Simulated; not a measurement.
# Simulated STM of Fe monolayer on Os(0001), started antiferromagnetic, part 2 of 3

What would an STM show on Fe monolayer on Os(0001), started antiferromagnetic at several biases?

Plane-wave DFT, PBE, built-in PAW (the session's first sound run).

So far, work function, upper face (eV): step 2 (relaxation) 4.71.

### 3. Images and spectra

This step: plane-wave DFT, PBE, built-in PAW; Tersoff-Hamann images.

In the Tersoff-Hamann model the current follows the density of the states between the Fermi level and the bias, at the tip's place. That density is a faint tail, so the mesh is dense, empty bands are added and converged tightly, and narrow windows give the spectrum.

File input.yaml:

```yaml
crystal:
  lattice:
    - [5.48, 0.0, 0.0]
    - [1.37, 2.3729096064, 0.0]
    - [0.0, 0.0, 25.5447585]
  atoms:
    - { symbol: Os, position: [0.0, 0.0, 0.3327492801] }
    - { symbol: Os, position: [0.5, 0.0, 0.3327492801] }
    - { symbol: Os, position: [0.33333333, 0.66666667, 0.4174331889] }
    - { symbol: Os, position: [0.83333333, 0.66666667, 0.4174331889] }
    - { symbol: Os, position: [0.0001817838, -0.0001817838, 0.5024438991] }
    - { symbol: Os, position: [0.5001817806, -0.0001817806, 0.5024438992] }
    - { symbol: Os, position: [0.3322409748, 0.6677590252, 0.5882965166] }
    - { symbol: Os, position: [0.8322409949, 0.6677590051, 0.5882965193] }
    - { symbol: Fe, position: [-0.0020154175, 0.0020154175, 0.6661706228], spin: 3.0 }
    - { symbol: Fe, position: [0.4979845802, 0.0020154198, 0.6661706125], spin: -3.0 }
magnetization:
  spin_polarized: true
kpoints:
  mp_grid: { grid: [12, 24, 1] }
hamiltonian:
  xc: pbe
scf:
  occupations: { method: fermi_dirac, width: 0.05 }
  convergence: { dr2_threshold: 1.0e-09 }
  n_extra_bands: 22
efield:
  axis: 3
  dipole_correction: true
  ramp_position: 0.97
  ramp_width: 0.06
output:
  band_densities:
    - { e_range: [-0.05, 0] }
    - { e_range: [-0.4, 0] }
    - { e_range: [-1.2, 0] }
    - { e_range: [0, 0.05] }
    - { e_range: [0, 0.4] }
    - { e_range: [0, 1.2] }
    - { e_range: [-2.0, -1.8] }
    - { e_range: [-1.8, -1.6] }
    - { e_range: [-1.6, -1.4] }
    - { e_range: [-1.4, -1.2] }
    - { e_range: [-1.2, -1.0] }
    - { e_range: [-1.0, -0.8] }
    - { e_range: [-0.8, -0.6] }
    - { e_range: [-0.6, -0.4] }
    - { e_range: [-0.4, -0.2] }
    - { e_range: [-0.2, 0.0] }
    - { e_range: [0.0, 0.2] }
    - { e_range: [0.2, 0.4] }
    - { e_range: [0.4, 0.6] }
    - { e_range: [0.6, 0.8] }
    - { e_range: [0.8, 1.0] }
    - { e_range: [1.0, 1.2] }
    - { e_range: [1.2, 1.4] }
    - { e_range: [1.4, 1.6] }
    - { e_range: [1.6, 1.8] }
    - { e_range: [1.8, 2.0] }
  band_residual_tolerance: 0.0001
  dos: { projected: true, e_range: [-5, 4] }
  write_potential: true
  write_density: true
  volumetric_format: npy
```

Command:

```console
$ dft run input.yaml --threads 4 --pin off --max-ram 6144MiB --backend cpu --events-out ev --progress --plain --runs-dir out
```

Numbers of over 12 decimals in the logs are rounded to 6 here.

The program printed:

```text
[...]
Crystal: 10 atoms, lattice volume = 332.172 Å³
Basis set: ecut = 420 eV, 6471 PW (Γ)
Bands: 102, of which v1, the nominal top of the filled ones, is band 80 counted from 1 (79 counted from 0)
Symmetry: 2 space group operations
k-points: 85 of 288 (time reversal used)
[...]
Starting moments: Σ|m| = 6 μB on 2 of 10 sites
[...]
SCF iter   1: F=—  HF=-100034.237672 eV  |F-HF|=—  |Δ(HF+E_count)|=         —  Δρ=2.13e-2 (↑2.13e-2 ↓2.13e-2)  dr2=1.85e1  dr2_m=9.95e-2  M=0.000 μB ∫|m|=6.144 μB  β_m=0.30  ethr=3.10e-3  p=-0.000 e·Å  D=-1.34e-6 V/Å  ΔV_dip=0.00 eV  dr2_dipole=1.35e0  V_vac-E_F(+/−)=6.81/6.81 eV  ⟨swp⟩=7.9  Hψ=76257  notcnv=0  defer=525
[...]
SCF iter  16: F=-100032.558825 eV  HF=-100032.558825 eV  |F-HF|=7.28e-10  |Δ(HF+E_count)|=  3.20e-10  Δρ=2.34e-7 (↑1.95e-7 ↓2.34e-7)  dr2=7.47e-10  dr2_m=2.72e-11  M=0.000 μB ∫|m|=5.929 μB  ethr=1.00e-12  p=0.047 e·Å  D=2.56e-2 V/Å  ΔV_dip=-0.65 eV  dr2_dipole=5.08e-11  V_vac-E_F(+/−)=4.70/5.35 eV  ⟨swp⟩=15.4  Hψ=78556  notcnv=0
SCF 1 converged in 16 iterations: F = -100032.558825 eV  dr2 = 7.47e-10
[...]
solved again in the potential of the output density, not every published eigenvalue holds within its bar: in spin ↑, 706 eigenvalues moved, the lowest at band 0; the one that moved furthest (k=24, band 0), published at -81.362 eV, moved by -0.00021 eV, against a bar of 0.00012 eV; in spin ↓, 730 eigenvalues moved, the lowest at band 0; the one that moved furthest (k=12, band 9), published at -78.519 eV, moved by -0.0 [...]
[...]
NSCF: frozen V_eff on 47 k-points
efield: sawtooth ramp at fractional position 0.9700 (kept from the solve that this one continues, or follows in the run), width 0.0600; the density the first Hamiltonian is built on has a dipole p = 0.047 e·Å; the dipole correction subtracts the counter field D = 2.56e-2 V/Å, which shifts the + side's vacuum level by -0.65 eV against the − side's; the planar-averaged density in the ramp window peaks in size at 1.2e-5 e/Å³
SCF converged after 16 iterations
Magnetization: 0.0000 μB (80.0000 up, 80.0000 down)
Absolute magnetization: 5.9413 μB (∫|ρ↑−ρ↓|, with the PAW one-centre terms)
[...]
Per-site moments (μB) at R_I (Å): [(0.047913, 1.105477), (-0.047913, 1.105477), (0.035354, 1.105477), (-0.035354, 1.105477), (0.048090, 1.108049), (-0.048090, 1.108049), (0.021368, 1.047850), (-0.021368, 1.047851), (2.514420, 1.047851), (-2.514418, 1.047850)]
Free energy (F): -100032.558825 eV
[...]
Internal energy: -100032.486560 eV  (E = F + TS)
E sigma→0 (E₀):  -100032.522693 eV
Entropy (-TS):   -0.072266 eV (-7.227 meV/atom)
Fermi energy:    7.154786 eV
Dipole field:    D = 0.025596 V/Å  (p = 0.046986 e·Å, saw-weighted, corrected)
Work function:   Φ+ = 4.6950 eV   Φ− = 5.3488 eV
[...]
--- Band table (eV; the first three rows and the last of 170) ---
  k-point 0 ↑: bands = [... 76 lower, 6.6572, 6.8548, 6.9312, 7.0994, 7.4680, 7.5769, 7.6086, 7.8039, ... 18 higher]
  k-point 1 ↑: bands = [... 76 lower, 6.6007, 6.7627, 6.9247, 7.0826, 7.2716, 7.3483, 7.5989, 7.7066, ... 18 higher]
  k-point 2 ↑: bands = [... 76 lower, 6.4693, 6.5459, 6.8633, 6.8976, 7.0205, 7.0985, 7.2765, 7.6750, ... 18 higher]
  k-point 84 ↓: bands = [... 76 lower, 6.3212, 7.1827, 7.3291, 7.3436, 7.3989, 7.6457, 8.0659, 8.5853, ... 18 higher]
--- Band densities, each state counted as filled ---
  window                                       electrons  max residual (eV)  cut levels
  e_range: [-0.05, 0]                0.149306 + 0.149306             3.7e-6           0
  e_range: [-0.4, 0]                 1.791667 + 1.791667             3.7e-6           0
  e_range: [-1.2, 0]                 5.881944 + 5.881944             3.7e-6           0
  e_range: [0, 0.05]                 0.274306 + 0.274306             4.7e-6           0
  e_range: [0, 0.4]                  1.958333 + 1.958333             1.2e-5           0
  e_range: [0, 1.2]                  6.385417 + 6.385417             4.8e-5           0
  e_range: [-2, -1.8]                1.500000 + 1.500000             1.8e-6           0
  e_range: [-1.8, -1.6]              1.090278 + 1.090278             1.6e-6           0
  e_range: [-1.6, -1.4]              1.284722 + 1.284722             2.4e-6           0
  e_range: [-1.4, -1.2]              0.885417 + 0.885417             2.8e-6           0
  e_range: [-1.2, -1]                0.881944 + 0.881944             2.8e-6           0
  e_range: [-1, -0.8]                1.184028 + 1.184028             2.8e-6           0
  e_range: [-0.8, -0.6]              1.006944 + 1.006944             2.6e-6           0
  e_range: [-0.6, -0.4]              1.017361 + 1.017361             2.7e-6           0
  e_range: [-0.4, -0.2]              0.937500 + 0.937500             2.7e-6           0
  e_range: [-0.2, 0]                 0.854167 + 0.854167             3.7e-6           0
  e_range: [0, 0.2]                  0.979167 + 0.979167             1.2e-5           0
  e_range: [0.2, 0.4]                0.979167 + 0.979167             9.8e-6           0
  e_range: [0.4, 0.6]                1.111111 + 1.111111             4.6e-5           0
  e_range: [0.6, 0.8]                0.965278 + 0.965278             4.8e-5           0
  e_range: [0.8, 1]                  1.201389 + 1.201389             4.2e-5           0
  e_range: [1, 1.2]                  1.149306 + 1.149306             3.2e-5           0
  e_range: [1.2, 1.4]                1.045139 + 1.045139             3.1e-5           0
  e_range: [1.4, 1.6]                1.555556 + 1.555556             2.8e-5           0
  e_range: [1.6, 1.8]                1.305556 + 1.305556             3.3e-5           0
  e_range: [1.8, 2]                  1.371528 + 1.371528             2.2e-5           0
```

Wall time 5.1 min (4 threads of Intel Xeon Platinum 8375C at 2.90GHz (Ice Lake), shared host); peak memory 5.4 GiB.

In the SCF lines HF is the Harris–Foulkes energy and dr2 the Hartree energy of the density residual, in eV; the loop may stop once dr2 is under the threshold and the program's other checks hold. Hψ counts applications of the Hamiltonian.

This step gave:

| Item | Value |
| --- | --- |
| energy at zero smearing | -100032.5227 eV |
| work function, upper face | 4.695 eV |
| work function, lower face | 5.349 eV |
| dipole along the normal | 0.04699 e·Å |
| decay constant at -0.05 V | 1.370 Å⁻¹ |
| decay constant at -0.4 V | 1.121 Å⁻¹ |
| decay constant at -1.2 V | 1.186 Å⁻¹ |
| decay constant at +0.05 V | 1.293 Å⁻¹ |
| decay constant at +0.4 V | 1.075 Å⁻¹ |
| decay constant at +1.2 V | 1.039 Å⁻¹ |
| step between the vacuum levels | -0.6538 eV |

Tip height over the top atom over a1 and a2. Constant current at the density 8.456e-05 e/Å^3, sample bias +0.4 V.

Ten even steps from '_' (3.492 Å) to '@' (3.508 Å):
```
__..--++****++--..____..--++****++--..__
....--++####**++--......--++####**++--..
..::--**##%%%%**++--..::--**##%%%%**++--
----==++##%%%%%%**==----==++##%%%%%%**==
==--==++##@@@@%%##++==--==++##@@@@%%##++
++====++##%%@@@@%%**++====++##%%@@@@%%**
**++++++**%%@@@@@@%%**++++++**%%@@@@@@%%
##++++++**##%%@@@@%%##++++++**##%%@@@@%%
##**++++++**%%%%@@%%##**++++++**%%%%@@%%
%%**++++++++**%%%%%%%%**++++++++**%%%%%%
##**++======++**##%%##**++======++**##%%
##**++==----==++****##**++==----==++****
****++==--------++++****++==--------++++
++++++==--::..::--==++++++==--::..::--==
==++++==--::......--==++++==--::......--
--==++++--::..____..--==++++--::..____..
..--++++==--..______..--++++==--..______
..--==++++--..______..--==++++--..______
__::==++++==--..______::==++++==--..____
__..==++**++==::______..==++**++==::____
```
Columns: a1 from 0 to 0.95; rows upwards: a2 from 0 to 0.95.

Tip height over the top atom over a1 and a2. Constant current at the density 1.623e-06 e/Å^3, sample bias -0.05 V.

Ten even steps from '_' (3.468 Å) to '@' (3.523 Å):
```
::____..--==****++==::____..--==****++==
::______::==++**++==::______::==++**++==
--..____..--++****++--..____..--++****++
==::..__..::==++**++==::..__..::==++**++
++==::....::==++****++==::....::==++****
**++--::::::==++**##**++--::::::==++**##
##**++==----==++######**++==----==++####
%%##**++======++##%%%%##**++======++##%%
@@%%%%**++==++++##%%@@%%%%**++==++++##%%
@@@@@@%%##++++++**%%@@@@@@%%##++++++**%%
@@@@@@@@%%##******##@@@@@@@@%%##******##
%%@@@@@@@@##******##%%@@@@@@@@##******##
##%%@@@@@@%%##******##%%@@@@@@%%##******
**##@@@@@@@@##**++++**##@@@@@@@@##**++++
++**%%@@@@@@%%**++++++**%%@@@@@@%%**++++
==++**%%@@@@%%**++====++**%%@@@@%%**++==
--==++**%%%%%%**++==--==++**%%%%%%**++==
::::--++######**++--::::--++######**++--
::..::==++####**++--::..::==++####**++--
..__..::==++****++--..__..::==++****++--
```
Columns: a1 from 0 to 0.95; rows upwards: a2 from 0 to 0.95.

Tip height over the top atom over a1 and a2. Constant current at the density 9.431e-05 e/Å^3, sample bias -0.4 V, tip polarisation 0.4 along the up spin.

Ten even steps from '0' (3.443 Å) to '9' (3.541 Å):
```
99998653200001356789
99998754210001356789
99998754210001346789
99998754210001346789
99998764311011346789
99988764321112346789
99988764321112346788
99988754321112356788
99987654321122356788
99887654322123456788
99887654321123456788
99887654221123456789
99887653211123456789
99887653211123457889
99987643211123457889
99987643210113457889
99987643100012457899
99987653100012457899
99987653100012356899
99988653200002356889
```
Columns: a1 from 0 to 0.95; rows upwards: a2 from 0 to 0.95.

Tip height over the top atom over a1 and a2. Constant current at the density 2.319e-04 e/Å^3, sample bias -1.2 V, tip polarisation 0.4 along the up spin.

Ten even steps from '_' (3.43 Å) to '@' (3.56 Å):
```
@@@@@@%%##++==::..______..::==++##%%@@@@
@@@@@@%%##++==::..______..::--++##%%@@@@
@@@@@@%%##++==--..______..::--++**%%@@@@
@@@@@@%%##**==--..______..::--++**##%%@@
@@@@@@%%##**==--::..____..::--++**##%%@@
@@@@%%%%##**==--::..____..::--++**##%%@@
@@@@%%%%##++==--::........::==++**##%%@@
@@@@%%%%##++==--::......::--==++**##%%@@
@@@@%%##**++==--::......::--==++**##%%@@
@@@@%%##**++==--::......::--==++####%%@@
@@@@%%##**++==--::......::--==**##%%%%@@
@@@@%%##**++==::........::--==**##%%%%@@
@@@@%%##**++==::........::--++**##%%@@@@
@@@@%%##**++==::..____..::--++**##%%@@@@
@@@@%%##**++--::..____..::--++**##%%@@@@
@@@@%%##**++--::..______::--==**##%%@@@@
@@@@%%##**++--::..______..--==**##%%@@@@
@@@@%%%%**++==::..______..--==**##%%@@@@
@@@@@@%%**++==::..______..::==**##%%@@@@
@@@@@@%%##++==::..______..::==++##%%@@@@
```
Columns: a1 from 0 to 0.95; rows upwards: a2 from 0 to 0.95.

Density over a1 and a2. Constant height 3.5 Å over the top atom, sample bias -1.2 V, tip polarisation 0.4 along the up spin.

Values in units of 1e-4 e/Å³, 12 rows by 16 columns, each cell a mean:
```
2.6 2.6 2.5 2.4 2.3 2.2 2.1 2.0 2.0 2.0 2.1 2.2 2.3 2.5 2.6 2.6
2.6 2.6 2.5 2.5 2.3 2.2 2.1 2.0 2.0 2.0 2.1 2.2 2.3 2.4 2.5 2.6
2.6 2.6 2.5 2.5 2.3 2.2 2.1 2.0 2.0 2.0 2.1 2.2 2.3 2.4 2.5 2.6
2.6 2.6 2.5 2.4 2.3 2.2 2.1 2.0 2.0 2.0 2.1 2.2 2.3 2.4 2.5 2.6
2.6 2.6 2.5 2.4 2.3 2.2 2.1 2.1 2.0 2.1 2.1 2.2 2.3 2.4 2.5 2.6
2.6 2.6 2.5 2.4 2.3 2.2 2.1 2.1 2.0 2.1 2.1 2.2 2.3 2.4 2.5 2.6
2.6 2.6 2.5 2.4 2.3 2.2 2.1 2.0 2.0 2.1 2.2 2.2 2.4 2.5 2.5 2.6
2.6 2.6 2.5 2.4 2.3 2.2 2.1 2.0 2.0 2.1 2.2 2.3 2.4 2.5 2.6 2.6
2.6 2.6 2.5 2.4 2.3 2.2 2.1 2.0 2.0 2.1 2.1 2.3 2.4 2.5 2.6 2.6
2.6 2.6 2.5 2.4 2.3 2.2 2.1 2.0 2.0 2.0 2.1 2.2 2.4 2.5 2.6 2.6
2.6 2.6 2.5 2.4 2.3 2.2 2.1 2.0 2.0 2.0 2.1 2.2 2.4 2.5 2.6 2.6
2.7 2.6 2.5 2.4 2.3 2.2 2.1 2.0 2.0 2.0 2.1 2.2 2.4 2.5 2.6 2.6
```
Columns: a1 from 0 to 0.95; rows upwards: a2 from 0 to 0.95.

The local density of states 4 A over the top atom by energy, zero at the Fermi level; values in e/(Å³ eV):

```
energy (eV)  mean over the cell  over the first top atom  over the second top atom  over Fe (atom 9)  over Os (atom 7)
      -1.90              5.1e-6                   4.8e-6                    4.8e-6            4.8e-6            5.3e-6
      -1.70              5.4e-6                   5.2e-6                    5.2e-6            5.2e-6            5.5e-6
      -1.50              1.1e-5                   1.1e-5                    1.1e-5            1.1e-5            1.1e-5
      -1.30              8.3e-6                   8.2e-6                    8.2e-6            8.2e-6            8.2e-6
      -1.10              1.4e-5                   1.4e-5                    1.4e-5            1.4e-5            1.4e-5
      -0.90              4.6e-5                   4.6e-5                    4.6e-5            4.6e-5            4.6e-5
      -0.70              6.1e-5                   6.1e-5                    6.1e-5            6.1e-5            6.1e-5
      -0.50              8.0e-5                   8.0e-5                    8.0e-5            8.0e-5            8.0e-5
      -0.30              8.3e-5                   8.3e-5                    8.3e-5            8.3e-5            8.3e-5
      -0.10              7.2e-5                   7.1e-5                    7.1e-5            7.1e-5            7.2e-5
      -0.03              8.3e-6                   8.0e-6                    8.0e-6            8.0e-6            8.2e-6
       0.03              2.3e-5                   2.1e-5                    2.1e-5            2.1e-5            2.4e-5
       0.10              1.1e-4                   1.1e-4                    1.1e-4            1.1e-4            1.1e-4
       0.30              3.8e-5                   3.8e-5                    3.8e-5            3.8e-5            3.9e-5
       0.50              5.6e-5                   5.6e-5                    5.6e-5            5.6e-5            5.6e-5
       0.70              4.6e-5                   4.7e-5                    4.7e-5            4.7e-5            4.6e-5
       0.90              1.7e-4                   1.8e-4                    1.8e-4            1.8e-4            1.7e-4
       1.10              1.7e-4                   1.8e-4                    1.8e-4            1.8e-4            1.7e-4
       1.30              1.6e-4                   1.7e-4                    1.7e-4            1.7e-4            1.6e-4
       1.50              1.0e-4                   1.1e-4                    1.1e-4            1.1e-4            1.0e-4
       1.70              1.3e-4                   1.3e-4                    1.3e-4            1.3e-4            1.3e-4
       1.90              1.5e-4                   1.5e-4                    1.5e-4            1.5e-4            1.4e-4
```

Spin polarisation of the vacuum states at 4 A against energy, zero at the Fermi level:

```
energy (eV)  mean over the cell  over the first top atom  over the second top atom  over Fe (atom 9)  over Os (atom 7)
      -1.90             -1.7e-7                    0.136                    -0.136             0.136            -0.107
      -1.70              1.0e-6                  -0.0793                    0.0793           -0.0793           -0.0946
      -1.50              2.6e-7                    0.179                    -0.179             0.179           -0.0156
      -1.30              6.7e-7                    0.285                    -0.285             0.285           -0.0463
      -1.10              9.1e-7                    0.312                    -0.312             0.312            -0.144
      -0.90              8.6e-7                    0.380                    -0.380             0.380            -0.249
      -0.70             -4.7e-8                    0.492                    -0.492             0.492            -0.140
      -0.50             -1.1e-7                    0.354                    -0.354             0.354            -0.165
      -0.30             -7.9e-8                    0.235                    -0.235             0.235           -0.0729
      -0.10             -6.6e-7                    0.192                    -0.192             0.192          -0.00792
      -0.03             -1.3e-6                    0.501                    -0.501             0.501            -0.311
       0.03             -1.1e-6                    0.199                    -0.199             0.199             0.194
       0.10              4.8e-7                   0.0581                   -0.0581            0.0581          -0.00558
       0.30              9.4e-7                    0.215                    -0.215             0.215           -0.0233
       0.50             -5.7e-8                    0.113                    -0.113             0.113            0.0353
       0.70             -7.3e-7                  -0.0679                    0.0679           -0.0679             0.139
       0.90             -3.8e-7                   -0.347                     0.347            -0.347             0.180
       1.10              5.9e-8                   -0.348                     0.348            -0.348             0.132
       1.30             -3.9e-7                   -0.175                     0.175            -0.175             0.104
       1.50             -4.0e-8                   -0.249                     0.249            -0.249            0.0628
       1.70             -1.1e-7                  -0.0304                    0.0304           -0.0304            0.0645
       1.90              1.1e-7                   -0.100                     0.100            -0.100            0.0197
```

States from 0 to 0.05 eV. Table of planar mean of the window's density by height over the top atom:

```csv
height over the top atom (Å),planar mean of the window's density (e/Å³)
1.50,5.8e-4
1.75,3.3e-4
2.00,1.8e-4
2.25,9.7e-5
2.50,5.2e-5
2.75,2.8e-5
3.00,1.5e-5
3.25,7.8e-6
3.50,4.1e-6
3.75,2.2e-6
4.00,1.1e-6
4.25,5.9e-7
4.50,3.1e-7
4.75,1.6e-7
5.00,8.4e-8
5.25,4.4e-8
5.50,2.3e-8
5.75,1.2e-8
6.00,6.1e-9
6.25,3.2e-9
6.50,1.7e-9
6.75,8.7e-10
7.00,4.6e-10
```

Projected DOS per atom over height of the atomic layer and energy from the Fermi level. Layers: Os2 Os2 Os2 Os2 Fe2 from below.

Ten even steps from '0' (0.17 states/eV) to '9' (2.92 states/eV), each cell a mean:
```
00000
00000
00000
11110
25530
34442
33335
32127
32125
31114
31124
31225
31224
32235
53347
84449
43426
34444
22343
22332
33221
23230
```
Columns: height of the atomic layer (Å) from 8.5 to 17.0; rows upwards: energy from the Fermi level (eV) from -4.97 to 3.92.

Spin density in the ca plane at fractional y = 0.000, with atoms of Os and Fe within 0.2 Å of it.

Ten even steps from '0' (-4.6 e/Å³) to '9' (4.6 e/Å³), each cell a mean:
```
55555555555555555555555578655555555555555555
55555555555555555555555555555555555555555555
55555555555555555555555555555555555555555555
55555555555555555555555555555555555555555555
55555555555555555555555544445555555555555555
55555555555555555555555444444555555555555555
55555555555555555555554421344555555555555555
55555555555555555555554300344555555555555555
55555555555555555555555433444555555555555555
55555555555555555555555444445555555555555555
55555555555555555555555544555555555555555555
55555555555555555555555555555555555555555555
55555555555555555555555555555555555555555555
55555555555555555555555566555555555555555555
55555555555555555555555699655555555555555555
```
Columns run along c (16.0 Å, from fractional 0.31 to 0.94 of the cell), rows up along a (5.5 Å). Atoms in or near the plane, at fractional coordinates: Os at (0.33, 0.00), Os at (0.33, 0.50), Os at (0.50, 0.00), Os at (0.50, 0.50), Fe at (0.67, 0.00), Fe at (0.67, 0.50).

[end of part 2 of 3]

[Logs are printed without paths, hosts, clocks, repeated set-up lines and the standing remarks that a program may print on its own settings, such as how far it seeks lower states.]

[Hosts, paths, dates, database ids (printed as entryN), source tags and the programs' standing remarks are cut or masked in the printed files.]
